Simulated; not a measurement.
# A GaN/AlN heterostructure: alignment and tunnelling, part 5 of 5

Is the second crystal in GaN/AlN a barrier for electrons, for holes, or both? The lead is GaN wurtzite(0001) and the layer set into it AlN wurtzite(0001), on a common net of side 3.22 Å (+0.0 % and +2.9 % against typed lattice constants near PBE's). Layer spacings come from each crystal relaxed along the normal on that net, and the joins take bond lengths estimated from both crystals. The first steps treat the bulk crystals alone. LDA has lattice constants of its own, so the true strain differs.

LDA DFT, plane waves, PAW files (the session's first sound run).

So far. Step 11 (Relaxing the interfaces): The largest force component on a free atom ends at 0.018 eV/Å. Step 13 (Band offsets on the relaxed joins): The valence offset is -0.34 eV. The program warns that the averaged potential varies by up to 0.61 eV inside a window, over its limit of 0.03 eV, so these middles are not quite bulk-like. The climbs have opposite signs, a built-in field, so the offset depends on where the windows lie.

**14. A repeat with changed settings**

This step: LDA DFT, plane waves, PAW files; ballistic transmission by layer matching, the first crystal as both leads; changed: output.transmission.kpoints = null, output.transmission.kmesh = [8, 8, 1].

System of this step: GaN (16) / AlN (4). The cell holds 20 atoms: 10 N, 8 Ga and 2 Al. Its edges and angles: a = 3.220 Å, b = 3.220 Å, c = 25.129 Å, α = 90.0°, β = 90.0°, γ = 120.0°. Regions: 0: GaN, 16 atoms (8 N and 8 Ga); 1: AlN, 4 atoms (2 N and 2 Al). The structure's axis is c.

This run repeats an earlier one, its twin (the barrier run, GaN 16 / AlN 4), with two settings changed (output.transmission.kpoints, output.transmission.kmesh; files written aside). The setting was drawn as a possible misstep, on purpose. Where the input is shown as a difference, that is against the step before, not the twin.

The input, input.yaml:

```yaml
crystal:
  lattice:
    - [3.22, 0.0, 0.0]
    - [-1.61, 2.7886018002, 0.0]
    - [0.0, 0.0, 25.1287886949]
  atoms:
    - { symbol: "N", position: [0.3333333333, 0.6666666667, 0.0] }
    - { symbol: Ga, position: [0.6666666667, 0.3333333333, 0.0239360778] }
    - { symbol: "N", position: [0.6666666667, 0.3333333333, 0.1011615687] }
    - { symbol: Ga, position: [0.3333333333, 0.6666666667, 0.1250976465] }
    - { symbol: "N", position: [0.3333333333, 0.6666666667, 0.2023231373] }
    - { symbol: Ga, position: [0.6666666667, 0.3333333333, 0.2262592151] }
    - { symbol: "N", position: [0.6666666667, 0.3333333333, 0.303484706] }
    - { symbol: Ga, position: [0.3333333333, 0.6666666667, 0.3274207838] }
    - { symbol: "N", position: [0.3333333333, 0.6666666667, 0.4046462747] }
    - { symbol: Ga, position: [0.6666666667, 0.3333333333, 0.4285823525] }
    - { symbol: "N", position: [0.6666666667, 0.3333333333, 0.5058078433] }
    - { symbol: Ga, position: [0.3333333333, 0.6666666667, 0.5297439211] }
    - { symbol: "N", position: [0.3333333333, 0.6666666667, 0.606969412] }
    - { symbol: Ga, position: [0.6666666667, 0.3333333333, 0.6309054898] }
    - { symbol: "N", position: [0.6666666667, 0.3333333333, 0.7081309807] }
    - { symbol: Ga, position: [0.3333333333, 0.6666666667, 0.7320670585] }
    - { symbol: "N", position: [0.3333333333, 0.6666666667, 0.8086542037] }
    - { symbol: Al, position: [0.6666666667, 0.3333333333, 0.8284570794] }
    - { symbol: "N", position: [0.6666666667, 0.3333333333, 0.904007929] }
    - { symbol: Al, position: [0.3333333333, 0.6666666667, 0.9238108048] }
kpoints:
  mp_grid: { grid: [12, 12, 1] }
scf:
  occupations: { method: fixed }
  max_iter: 120
hamiltonian:
  xc: lda
output:
  eigenvalues: true
  transmission:
    leads: [[6, 10]]
    e_range: [-1.5, 3.9]
    de: 0.07
    kmesh: [8, 8, 1]
  write_potential: true
  write_density: true
  volumetric_format: npy
```

Started as:

```
> dft run input.yaml --threads 4 --pin off --max-ram 16384MiB --backend cpu --events-out ev --progress --plain --runs-dir out
```

Numbers of over 12 decimals in the logs are rounded to 6 here.

What it wrote:

```text
Error: YAML parse error: error: line 40 column 5: invalid length 3, expected a tuple of size 2
  --> <input>:40:5
   |
38 |     e_range: [-1.5, 3.9]
39 |     de: 0.07
40 |     kmesh: [8, 8, 1]
   |     ^ invalid length 3, expected a tuple of size 2
41 |   write_potential: true
42 |   write_density: true
   |
```

Wall time 0.02 s (4 threads of Arm Neoverse V2, shared host); peak memory 0.022 GiB.

The input was rejected at the start.

The program's message: “Error: YAML parse error: error: line 40 column 5: invalid length 3, expected a tuple of size 2”

The change that led to it: output.transmission.kpoints = null and output.transmission.kmesh = [8, 8, 1].

**15. A repeat with changed settings**

This step: LDA DFT, plane waves, PAW files; ballistic transmission by layer matching, the first crystal as both leads; changed: scf.lower_state_search = "off".

This run repeats an earlier one, its twin (the barrier run, GaN 16 / AlN 4), with one setting changed (scf.lower_state_search; files written aside). It is meant to test how the run responds. Where the input is shown as a difference, that is against the step before, not the twin.

input.yaml: that of step 14 with these lines changed.

```diff
@@ -31,2 +31,3 @@
   max_iter: 120
+  lower_state_search: "off"
 hamiltonian:
@@ -37,5 +38,5 @@
     leads: [[6, 10]]
+    kpoints: [[0.0, 0.0]]
     e_range: [-1.5, 3.9]
     de: 0.07
-    kmesh: [8, 8, 1]
   write_potential: true
```

What it wrote:

```text
[...]
Crystal: 20 atoms, lattice volume = 225.639 Å³
Basis set: ecut = 420 eV, 4475 PW (Γ)
Bands: 100, of which v1, the nominal top of the filled ones, is band 80 counted from 1 (79 counted from 0)
Symmetry: 6 space group operations
[...]
k-points: 19 of 144 (time reversal used)
[...]
SCF iter   1: F=—  HF=-34436.089297 eV  |F-HF|=—  |Δ(HF+E_count)|=         —  Δρ=1.27e-2  dr2=3.86e-1  ethr=1.77e-3  ⟨swp⟩=4.7  Hψ=5952  notcnv=0  defer=325
[...]
SCF iter   8: F=-34435.975046 eV  HF=-34435.975046 eV  |F-HF|=8.01e-9  |Δ(HF+E_count)|=   1.24e-7  Δρ=3.45e-6  dr2=3.04e-8  ethr=6.25e-11  ⟨swp⟩=12.1  Hψ=8769  notcnv=0
SCF 1 converged in 8 iterations: F = -34435.975046 eV  dr2 = 3.04e-8
[...]
transmission: 7 of 34 steps passed
transmission: 15 of 34 steps passed
[...]
transmission: 34 of 34 steps passed
SCF converged after 8 iterations
Free energy (F): -34435.975046 eV
[...]
Internal energy: -34435.975046 eV  (E = F + TS)
E sigma→0 (E₀):  -34435.975046 eV
Fermi energy:    9.157809 eV
[...]
--- Band table (eV; the first three rows and the last of 19) ---
  k-point 0: bands = [... 76 lower, 8.8640, 9.0284, 9.1578, 9.1578, 10.9611, 11.7617, 12.0773, 12.5011, ... 16 higher]
  k-point 1: bands = [... 76 lower, 8.7830, 8.8282, 9.0088, 9.0876, 11.4585, 12.1106, 12.4348, 12.9108, ... 16 higher]
  k-point 2: bands = [... 76 lower, 8.5137, 8.5649, 8.8375, 8.8916, 12.2963, 12.7694, 13.1087, 13.6068, ... 16 higher]
  k-point 18: bands = [... 76 lower, 7.3428, 7.3666, 7.7877, 7.8027, 13.9267, 14.4956, 14.6923, 15.1458, ... 16 higher]
--- Transmission ---
  basis      : 85 plane waves across, 34 finite elements along
  points     : 1, as listed
[...]
channels       : 0.000000e0 a spin
[...]
slowest decay  : 0.1395 /Å at (0.0000, 0.0000)
  junction   : crystal 0 to crystal 0, 11.44 to 31.48 Å
    transmission   : 0.000000e0 a spin
[...]
```

Wall time 14 s (4 threads); peak memory 0.89 GiB; 54 s of CPU time.

The run converged, but its result is set aside: the leads' potential steps by 301 meV from one period to the next, far too much for a lead.

**16. What came out**

```
valence-band offset (barrier less lead)    : -0.557 eV
conduction-band offset (barrier less lead) : 1.12 eV
valence-band offset, relaxed joins         : -0.339 eV
conduction-band offset, relaxed joins      : 1.34 eV
```

**Reading.** On joins as laid the valence offset is -0.56 eV and the conduction offset +1.12 eV. The second crystal's gap straddles the lead's (type I), so it is a barrier for electrons and for holes. The averaged potential climbs by up to 0.91 eV across a window, a built-in field, so the offset depends on where it is read. The offsets join the lowest edges, whatever their valley, so carriers of one wavevector can meet a higher barrier. On relaxed joins the offsets are -0.34 and +1.34 eV. The averaged potential varies inside a window by more than the smaller offset, so the type isn't settled. A semilocal functional narrows gaps, and that error enters the offsets. The transmission is the mean over the listed wavevectors alone, without spin-orbit coupling.

[Logs are printed without paths, hosts, clocks, repeated set-up lines and the standing remarks that a program may print on its own settings, such as how far it seeks lower states.]

[Hosts, paths, dates, database ids (printed as entryN), source tags and the programs' standing remarks are cut or masked in the printed files.]
